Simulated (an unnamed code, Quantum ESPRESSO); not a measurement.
## Mode couplings of Hf (P6_3/mmc) in a second program

Aim: mode couplings and λ of Hf (P6_3/mmc) by double-delta sums in Quantum ESPRESSO. The first relaxation steps of the session are not shown, so no cell shown is the starting entry, unless a step says so.

Method: DFT PBE, scalar-relativistic, plane waves, PAW, in the first sound run; inputs show where later runs differ, in the unnamed code and Quantum ESPRESSO 7.5.

### 1. The cell after earlier relaxation steps

It takes space group P6_3/mmc (No. 194, hexagonal). Conventional cell: a = 3.203 Å, b = 3.203 Å, c = 5.076 Å, α = 90.00°, β = 90.00°, γ = 120.00°. Nearest to Hf lie 12 Hf at 3.14 to 3.20 Å.

Coordinates:

```cif
data_structure
_symmetry_space_group_name_H-M 'P6_3/mmc'
_symmetry_Int_Tables_number 194
_cell_length_a 3.2033
_cell_length_b 3.2033
_cell_length_c 5.0763
_cell_angle_alpha 90.000
_cell_angle_beta 90.000
_cell_angle_gamma 120.000
_cell_volume 45.11
loop_
_atom_site_label
_atom_site_type_symbol
_atom_site_symmetry_multiplicity
_atom_site_Wyckoff_symbol
_atom_site_fract_x
_atom_site_fract_y
_atom_site_fract_z
_atom_site_occupancy
Hf1 Hf 2 c 0.33333 0.66667 0.25000 1
```

### 2. Relaxing tightly for phonons

Residual forces and stress shift phonon frequencies, so the cell is relaxed again, with tight thresholds and the mesh and smearing of this input. Earlier relaxation steps are not shown.

Contents of input.yaml:

```yaml
crystal:
  lattice:
    - [3.203280714, 0.0, 0.0]
    - [-1.601640357, 2.7741224738, 0.0]
    - [0.0, 0.0, 5.0762570122]
  atoms:
    - { symbol: Hf, position: [0.3333333333, 0.6666666667, 0.25] }
    - { symbol: Hf, position: [0.6666666667, 0.3333333333, 0.75] }
kpoints:
  mp_grid: { grid: [12, 12, 6] }
hamiltonian:
  xc: pbe
scf:
  occupations: { method: methfessel_paxton, width: 0.2 }
output:
  forces: true
  stress: true
  eigenvalues: true
relax:
  adjacent_minimum: "off"
  f_tol: 0.001
  max_steps: 60
  cell: { stress_tol: 0.01 }
```

Run with:

```sh
> dft run input.yaml --threads 4 --pin off --max-ram 8192MiB --backend cpu --events-out ev --progress --plain --runs-dir out
```

Numbers of over 12 decimals in the logs are rounded to 6 here.

The log of the run:

```text
[the first part of the log is left out]
  E_hartree    = 4788.477380
  E_xc         = -600.105951
  E_vxc        = -532.220218  (∫ρ·V_xc dr)
  E_paw        = -13855.518914  (= ΣΔE_a)
  E_vpaw       = 2844.028400  (= ΣTr[D̂ρ^β])
  E_aug_tail   = -0.000002  (compensation charges beyond the density's cutoff)
  E_ewald      = -9949.131370
  E_smearing   = 0.002294  (= −TS)
  E_closure    = 0.000000  (closes the sum)
  Σ components = -31442.722543   (vs F -31442.722543, Δ=0.00e0)
--- Forces (eV/Å), atoms counted from 1 ---
  atom   1  Hf    -0.00000000    -0.00000000     0.00000000
  atom   2  Hf    -0.00000000     0.00000000    -0.00000000
  max |Σ_I F_I| component: 3.70e-17 eV/Å
--- Stress (GPa, compression-positive) ---
       -0.006729      -0.000000       0.000000
       -0.000000      -0.006729       0.000000
        0.000000       0.000000      -0.004973
  P = ⅓ Tr σ = -0.0061 GPa (-0.061 kbar)
--- Band table (eV; the first three rows and the last of 76) ---
  k-point 0: bands = ["-42.2073", "-42.1387", "-11.3337", "-10.6117", "-10.6117", "-10.4882", "-10.4869", "-10.4869", "7.8242", "7.8577", "7.8579", "7.8579", "7.8592", "7.8592", "7.8645", "7.8699", "7.8699", "7.8778", "7.8964", "7.8964", "7.9373", "7.9408", "12.3788", "16.0389", "20.3313", "20.8994", "20.8994", "21.1709", "21.7112", "21.7112", "22.3505", "22.3505"]
  k-point 1: bands = ["-42.2027", "-42.1433", "-11.2805", "-10.6034", "-10.6034", "-10.5487", "-10.4953", "-10.4953", "7.8251", "7.8468", "7.8468", "7.8585", "7.8606", "7.8627", "7.8627", "7.8739", "7.8739", "7.8794", "7.9005", "7.9005", "7.9375", "7.9405", "12.6302", "15.8924", "20.0161", "20.7742", "20.7742", "20.9536", "21.5122", "21.5122", "22.7443", "22.7443"]
  k-point 2: bands = ["-42.1902", "-42.1559", "-11.1329", "-10.7108", "-10.5807", "-10.5807", "-10.5183", "-10.5183", "7.8289", "7.8412", "7.8412", "7.8473", "7.8510", "7.8510", "7.8673", "7.8790", "7.8890", "7.8890", "7.9038", "7.9038", "7.9382", "7.9399", "13.3362", "15.3184", "19.6786", "20.4223", "20.6731", "20.6731", "21.1136", "21.1136", "23.5896", "23.5896"]
  k-point 75: bands = ["-42.1340", "-42.1340", "-11.1358", "-11.1358", "-10.9316", "-10.9316", "-10.6208", "-10.6208", "7.8549", "7.8549", "7.8576", "7.8576", "7.8683", "7.8683", "7.8750", "7.8750", "7.8761", "7.8761", "7.8788", "7.8788", "7.9196", "7.9196", "17.9874", "17.9874", "18.2760", "18.2760", "19.5185", "19.5185", "22.2353", "22.2353", "24.7541", "24.7541"]
--- Relaxed structure (3 steps of the walk, 3 accepted, 1 SCFs on fresh bases) ---
  F+E_penalty+E_count = -31442.72254264 eV   max|allowed force component| = 1.203e-16 eV/Å   (the final SCF, on the basis selected at the relaxed cell)
  cell:  # Å, volume = 45.1075 Å³
    - [3.204370, 0, 0]
    - [-1.602185, 2.775066, 0]
    - [0, 0, 5.072624]
  atoms:
    - { symbol: Hf, position: [0.333333, 0.666667, 0.25] }
    - { symbol: Hf, position: [0.666667, 0.333333, 0.75] }
```

Elapsed: 4.2 s, on 4 threads of Arm Neoverse V2, shared host; peak memory 0.42 GiB.

Little changed from the start: no atom moved by 0.005 Å and no cell edge by 0.1 %.

Numbers from this step:

```yaml
pressure: -0.006143 GPa
volume_per_atom: 22.55 Å³
metallic_on_mesh: yes
gap_on_the_k_mesh: 0 eV
```

The largest force is now zero by symmetry and the largest stress component 0.0067 GPa.

### 3. Ground state with pw.x

ph.x needs a tightly converged ground state on the same k mesh; the cell is that of the step before.

This step: DFT PBE, scalar-relativistic, plane waves, GBRV ultrasoft pseudopotentials (Quantum ESPRESSO 7.5).

Contents of pw.in:

```
&control
   calculation = 'scf'
   prefix = 'x'
   outdir = './tmp'
   pseudo_dir = './pseudo'
   tprnfor = .true.
   tstress = .true.
/
&system
   ibrav = 4
   celldm(1) = 6.05538252
   celldm(3) = 1.58303308
   nat = 2
   ntyp = 1
   ecutwfc = 45.0
   ecutrho = 360.0
   occupations = 'smearing'
   smearing = 'fd'
   degauss = 0.00734986
   nbnd = 22
/
&electrons
   conv_thr = 1.0d-11
   mixing_beta = 0.5
/
ATOMIC_SPECIES
 Hf    178.4900  Hf.upf
ATOMIC_POSITIONS crystal
 Hf     0.333333333   0.666666667   0.250000000
 Hf     0.666666667   0.333333333   0.750000000
K_POINTS automatic
 12 12 6 0 0 0
```

Run with:

```sh
> OMP_NUM_THREADS=1 mpirun -n 4 pw.x -nk 4 -in pw.in > pw.x.log
```

The log of the run:

```text
Program PWSCF v.7.5

     This program is part of the open-source Quantum ESPRESSO suite
     for quantum simulation of materials; please cite
         "P. Giannozzi et al., J. Phys.:Condens. Matter 21 395502 (2009);
         "P. Giannozzi et al., J. Phys.:Condens. Matter 29 465901 (2017);
         "P. Giannozzi et al., J. Chem. Phys. 152 154105 (2020);
     in publications or presentations arising from this work. More details at

     G-vector sticks info
     --------------------
     sticks:   dense  smooth     PW     G-vecs:    dense   smooth      PW
     Sum         913     451    139                35097    12347    2153

     Using Slab Decomposition

     bravais-lattice index     =            4
     lattice parameter (alat)  =       6.0554  a.u.
     unit-cell volume          =     304.4005 (a.u.)^3
     number of atoms/cell      =            2
     number of atomic types    =            1
     number of electrons       =        24.00
     number of Kohn-Sham states=           22
     kinetic-energy cutoff     =      45.0000  Ry
     charge density cutoff     =     360.0000  Ry
     scf convergence threshold =      1.0E-11
     mixing beta               =       0.5000
     number of iterations used =            8  plain     mixing
     Exchange-correlation= SLA  PW   PBE  PBE
                           (   1   4   3   4   0   0   0)

     celldm(1)=   6.055383  celldm(2)=   0.000000  celldm(3)=   1.583033
     celldm(4)=   0.000000  celldm(5)=   0.000000  celldm(6)=   0.000000

     crystal axes: (cart. coord. in units of alat)
               a(1) = (   1.000000   0.000000   0.000000 )
               a(2) = (  -0.500000   0.866025   0.000000 )
               a(3) = (   0.000000   0.000000   1.583033 )

     reciprocal axes: (cart. coord. in units 2 pi/alat)
               b(1) = (  1.000000  0.577350 -0.000000 )
               b(2) = (  0.000000  1.154701  0.000000 )
               b(3) = (  0.000000 -0.000000  0.631699 )

     PseudoPot. # 1 for Hf read from file:
     ./pseudo/Hf.upf
     Pseudo is Ultrasoft + core correction, Zval = 12.0
     Using radial grid of  921 points,  8 beta functions with:
                l(1) =   0
                l(2) =   0
                l(3) =   0
                l(4) =   1
                l(5) =   1
                l(6) =   2
                l(7) =   2
                l(8) =   3
     Q(r) pseudized with  6 coefficients,  rinner =    1.200   1.200   1.200
                                                       1.200   1.200   1.200
                                                       1.200

     atomic species   valence    mass     pseudopotential
     Hf               12.00   178.49000     Hf( 1.00)

     24 Sym. Ops., with inversion, found (12 have fractional translation)

   Cartesian axes

     site n.     atom                  positions (alat units)
         1        Hf     tau(   1) = (  -0.0000000   0.5773503   0.3957583  )
         2        Hf     tau(   2) = (   0.5000000   0.2886751   1.1872748  )

     number of k points=    76  Fermi-Dirac smearing, width (Ry)=  0.0073
                       cart. coord. in units 2pi/alat
        k(    1) = (   0.0000000   0.0000000   0.0000000), wk =   0.0023148
        k(    2) = (   0.0000000   0.0000000   0.1052831), wk =   0.0046296
        k(    3) = (   0.0000000   0.0000000   0.2105662), wk =   0.0046296
        k(    4) = (   0.0000000   0.0000000  -0.3158494), wk =   0.0023148
        k(    5) = (   0.0000000   0.0962250   0.0000000), wk =   0.0138889
        k(    6) = (   0.0000000   0.0962250   0.1052831), wk =   0.0277778
        k(    7) = (   0.0000000   0.0962250   0.2105662), wk =   0.0277778
        k(    8) = (   0.0000000   0.0962250  -0.3158494), wk =   0.0138889
        k(    9) = (   0.0000000   0.1924501   0.0000000), wk =   0.0138889
        k(   10) = (   0.0000000   0.1924501   0.1052831), wk =   0.0277778
        k(   11) = (   0.0000000   0.1924501   0.2105662), wk =   0.0277778
        k(   12) = (   0.0000000   0.1924501  -0.3158494), wk =   0.0138889
        k(   13) = (   0.0000000   0.2886751   0.0000000), wk =   0.0138889
        k(   14) = (   0.0000000   0.2886751   0.1052831), wk =   0.0277778
        k(   15) = (   0.0000000   0.2886751   0.2105662), wk =   0.0277778
        k(   16) = (   0.0000000   0.2886751  -0.3158494), wk =   0.0138889
[...]
k(   69) = (   0.2500000   0.5292377   0.0000000), wk =   0.0277778
        k(   70) = (   0.2500000   0.5292377   0.1052831), wk =   0.0555556
        k(   71) = (   0.2500000   0.5292377   0.2105662), wk =   0.0555556
        k(   72) = (   0.2500000   0.5292377  -0.3158494), wk =   0.0277778
        k(   73) = (   0.3333333   0.5773503   0.0000000), wk =   0.0046296
        k(   74) = (   0.3333333   0.5773503   0.1052831), wk =   0.0092593
        k(   75) = (   0.3333333   0.5773503   0.2105662), wk =   0.0092593
        k(   76) = (   0.3333333   0.5773503  -0.3158494), wk =   0.0046296

     Dense  grid:    35097 G-vectors     FFT dimensions: (  40,  40,  60)

     Smooth grid:    12347 G-vectors     FFT dimensions: (  25,  25,  48)

     Initial potential from superposition of free atoms

     starting charge      20.0000, renormalised to      24.0000

     negative rho (up, down):  2.620E-01 0.000E+00
     Starting wfcs are   26 randomized atomic wfcs

     Self-consistent Calculation

     iteration #  1     ecut=    45.00 Ry     beta= 0.50
     Davidson diagonalization with overlap
     ethr =  1.00E-02,  avg # of iterations =  3.8

     negative rho (up, down):  2.280E-01 0.000E+00

     total energy              =    -317.64380427 Ry
     estimated scf accuracy    <       4.69213497 Ry

     iteration #  2     ecut=    45.00 Ry     beta= 0.50
     Davidson diagonalization with overlap
     ethr =  1.00E-02,  avg # of iterations =  2.0

     negative rho (up, down):  2.239E-01 0.000E+00

     total energy              =    -317.85493817 Ry
     estimated scf accuracy    <       0.35325525 Ry

     iteration #  3     ecut=    45.00 Ry     beta= 0.50
     Davidson diagonalization with overlap
     ethr =  1.47E-03,  avg # of iterations =  2.1

     negative rho (up, down):  2.282E-01 0.000E+00

     total energy              =    -317.93034841 Ry
     estimated scf accuracy    <       0.00513233 Ry

     iteration #  4     ecut=    45.00 Ry     beta= 0.50
     Davidson diagonalization with overlap
     ethr =  2.14E-05,  avg # of iterations =  3.1

     negative rho (up, down):  2.288E-01 0.000E+00

[...]
k = 0.0000 0.0000 0.1053 (  1551 PWs)   bands (ev):

   -47.2688 -47.2093 -16.3409 -15.6667 -15.6667 -15.6077 -15.5586 -15.5586
     7.5272  10.7963  14.9096  15.6968  15.6968  15.8743  16.4338  16.4338
    17.6687  17.6687  20.0370  20.0370  24.2838  25.1672

          k = 0.0000 0.0000 0.2106 (  1574 PWs)   bands (ev):

   -47.2563 -47.2219 -16.1931 -15.7704 -15.6440 -15.6440 -15.5817 -15.5817
     8.2332  10.2184  14.5790  15.3368  15.5973  15.5973  16.0358  16.0358
    18.5163  18.5163  19.9781  19.9781  25.0011  26.3308

          k = 0.0000 0.0000-0.3158 (  1568 PWs)   bands (ev):

   -47.2391 -47.2391 -15.9855 -15.9855 -15.6129 -15.6129 -15.6129 -15.6129
     9.2355   9.2355  14.7836  14.7836  15.7133  15.7133  15.7133  15.7133
    19.4121  19.4121  19.4121  19.4121  25.4913  25.4913

          k = 0.0000 0.0962 0.0000 (  1561 PWs)   bands (ev):

   -47.2700 -47.2034 -16.3767 -15.7123 -15.6875 -15.5895 -15.5553 -15.5553
     7.4834  11.1497  14.9564  15.3232  16.0161  16.3775  16.5019  16.8193
    17.0090  17.0791  20.1044  20.4671  23.4890  26.1366

          k = 0.0000 0.0962 0.1053 (  1549 PWs)   bands (ev):

   -47.2655 -47.2079 -16.3265 -15.7026 -15.6787 -15.6407 -15.5706 -15.5642
     7.7299  11.0022  14.6231  15.3195  15.8606  15.9851  16.3424  16.5911
    17.5423  17.5669  20.1549  20.3678  24.3390  25.6949

          k = 0.0000 0.0962 0.2106 (  1565 PWs)   bands (ev):

   -47.2534 -47.2201 -16.1874 -15.7912 -15.6751 -15.6547 -15.6002 -15.5886
     8.4243  10.4115  14.3416  15.2683  15.3926  15.7454  16.0140  16.1893
    18.4280  18.4736  20.0051  20.0995  25.5117  26.1440

          k = 0.0000 0.0962-0.3158 (  1572 PWs)   bands (ev):

   -47.2368 -47.2368 -15.9924 -15.9924 -15.6380 -15.6380 -15.6217 -15.6217
     9.4186   9.4186  14.6277  14.6277  15.6289  15.6289  15.8630  15.8630
    19.3629  19.3629  19.4205  19.4205  25.9095  25.9095

          k = 0.0000 0.1925 0.0000 (  1565 PWs)   bands (ev):

[...]
17.0272  17.3627  20.4307  21.5930  23.4518  27.4320

          k = 0.0000 0.1925 0.1053 (  1554 PWs)   bands (ev):

[...]
17.4984  17.5789  20.3886  21.1233  24.2506  27.0261

          k = 0.0000 0.1925 0.2106 (  1565 PWs)   bands (ev):

[...]
18.3194  18.4522  20.0457  20.4327  25.4461  26.7725

          k = 0.0000 0.1925-0.3158 (  1562 PWs)   bands (ev):

[...]
19.2758  19.2758  19.4891  19.4891  26.5462  26.5462

          k = 0.0000 0.2887 0.0000 (  1567 PWs)   bands (ev):

[...]
17.7474  18.2124  20.7304  22.8782  23.1027  27.3889

          k = 0.0000 0.2887 0.1053 (  1562 PWs)   bands (ev):

[...]
17.9825  18.1419  20.5894  21.8781  23.8994  27.2708

          k = 0.0000 0.2887 0.2106 (  1564 PWs)   bands (ev):

[...]
18.5552  18.6035  20.0960  20.8167  24.6929  27.8572

          k = 0.0000 0.2887-0.3158 (  1560 PWs)   bands (ev):

[...]
19.3294  19.3294  19.6253  19.6253  26.2592  26.2592

          k = 0.0000 0.3849 0.0000 (  1545 PWs)   bands (ev):

[...]
k = 0.0000 0.3849 0.1053 (  1549 PWs)   bands (ev):

[...]
k = 0.0000 0.3849 0.2106 (  1550 PWs)   bands (ev):

[...]
k = 0.0000 0.3849-0.3158 (  1550 PWs)   bands (ev):

[...]
k = 0.0000 0.4811 0.0000 (  1548 PWs)   bands (ev):

[...]
k = 0.0000 0.4811-0.3158 (  1544 PWs)   bands (ev):

[...]
k = 0.0000-0.5774 0.0000 (  1538 PWs)   bands (ev):

[...]
k = 0.0000-0.5774 0.1053 (  1556 PWs)   bands (ev):

[...]
k = 0.0000-0.5774 0.2106 (  1542 PWs)   bands (ev):

[...]
k = 0.0000-0.5774-0.3158 (  1528 PWs)   bands (ev):

[...]
k = 0.0833 0.1443-0.3158 (  1570 PWs)   bands (ev):

[...]
k = 0.0833 0.2406-0.3158 (  1566 PWs)   bands (ev):

[...]
k = 0.0833 0.3368-0.3158 (  1558 PWs)   bands (ev):

[...]
k = 0.0833 0.4330-0.3158 (  1546 PWs)   bands (ev):

[...]
k = 0.0833 0.5292-0.3158 (  1530 PWs)   bands (ev):

[...]
k = 0.1667 0.2887-0.3158 (  1566 PWs)   bands (ev):

[...]
k = 0.1667 0.3849-0.3158 (  1554 PWs)   bands (ev):

[...]
k = 0.1667 0.4811-0.3158 (  1546 PWs)   bands (ev):

[...]
k = 0.1667 0.5774-0.3158 (  1534 PWs)   bands (ev):

[...]
k = 0.2500 0.4330 0.1053 (  1537 PWs)   bands (ev):

[...]
k = 0.2500 0.4330 0.2106 (  1544 PWs)   bands (ev):

[...]
k = 0.2500 0.4330-0.3158 (  1560 PWs)   bands (ev):

[...]
k = 0.2500 0.5292 0.0000 (  1544 PWs)   bands (ev):

[...]
k = 0.2500 0.5292 0.1053 (  1549 PWs)   bands (ev):

[...]
k = 0.2500 0.5292 0.2106 (  1543 PWs)   bands (ev):

[...]
k = 0.2500 0.5292-0.3158 (  1546 PWs)   bands (ev):

[...]
19.9613  19.9613  22.4162  22.4162  23.8498  23.8498

          k = 0.3333 0.5774 0.0000 (  1548 PWs)   bands (ev):

   -47.2000 -47.2000 -16.1291 -15.9993 -15.9993 -15.8902 -15.8902 -15.8585
    12.5338  12.8377  12.8377  13.1939  15.0025  15.0025  16.6619  19.8049
    19.8049  20.2828  20.2828  20.3597  22.5013  26.9499

          k = 0.3333 0.5774 0.1053 (  1554 PWs)   bands (ev):

   -47.2000 -47.2000 -16.1115 -16.0811 -16.0811 -15.8771 -15.8061 -15.8061
    12.6531  12.8521  12.8521  13.2179  14.8298  14.8298  16.6460  19.4255
    19.9270  19.9270  20.5600  20.5600  23.4357  26.4588

          k = 0.3333 0.5774 0.2106 (  1554 PWs)   bands (ev):

   -47.2000 -47.2000 -16.1666 -16.1666 -16.0630 -15.9276 -15.7159 -15.7159
    12.8780  12.8780  12.9341  13.2494  14.5419  14.5419  16.7162  18.1029
    19.7712  19.7712  21.7573  21.7573  24.7593  25.0100

          k = 0.3333 0.5774-0.3158 (  1554 PWs)   bands (ev):

   -47.2000 -47.2000 -16.1984 -16.1984 -15.9958 -15.9958 -15.6817 -15.6817
    12.8890  12.8890  13.1779  13.1779  14.4197  14.4197  17.1470  17.1470
    19.6714  19.6714  23.1239  23.1239  23.6169  23.6169

     the Fermi energy is    14.6190 ev

!    total energy              =    -317.93124922 Ry
     estimated scf accuracy    <          8.3E-13 Ry
     smearing contrib. (-TS)   =      -0.00418301 Ry
     internal energy E=F+TS    =    -317.92706621 Ry

     The total energy is F=E-TS. E is the sum of the following terms:
     one-electron contribution =     -38.39920150 Ry
     hartree contribution      =      27.67137802 Ry
     xc contribution           =    -151.43050849 Ry
     ewald contribution        =    -155.76873424 Ry

     convergence has been achieved in  11 iterations

     negative rho (up, down):  2.288E-01 0.000E+00

     Forces acting on atoms (cartesian axes, Ry/au):

     atom    1 type  1   force =     0.00000000   -0.00000000    0.00000000
     atom    2 type  1   force =     0.00000000    0.00000000    0.00000000

     Total force =     0.000000     Total SCF correction =     0.000000

     Computing stress (Cartesian axis) and pressure

     negative rho (up, down):  2.288E-01 0.000E+00
          total   stress  (Ry/bohr**3)                   (kbar)     P=        0.47
   0.00000387   0.00000000   0.00000000            0.57        0.00        0.00
   0.00000000   0.00000387   0.00000000            0.00        0.57        0.00
   0.00000000   0.00000000   0.00000183            0.00        0.00        0.27

     Writing all to output data dir ./tmp/x.save/ :
     XML data file, charge density, pseudopotentials, collected wavefunctions

   JOB DONE.
```

Numbers from this step:

| Quantity | Value |
| --- | --- |
| pressure | 0.04700 GPa |

With these potentials, mesh and smearing the cell is at 0.047 GPa.

(Continued in part 2 of 4.)

[Logs are printed without paths, hosts, clocks, repeated set-up lines and the standing remarks that a program may print on its own settings, such as how far it seeks lower states.]

[Hosts, paths, dates, database ids (printed as entryN), source tags and the programs' standing remarks are cut or masked in the printed files.]
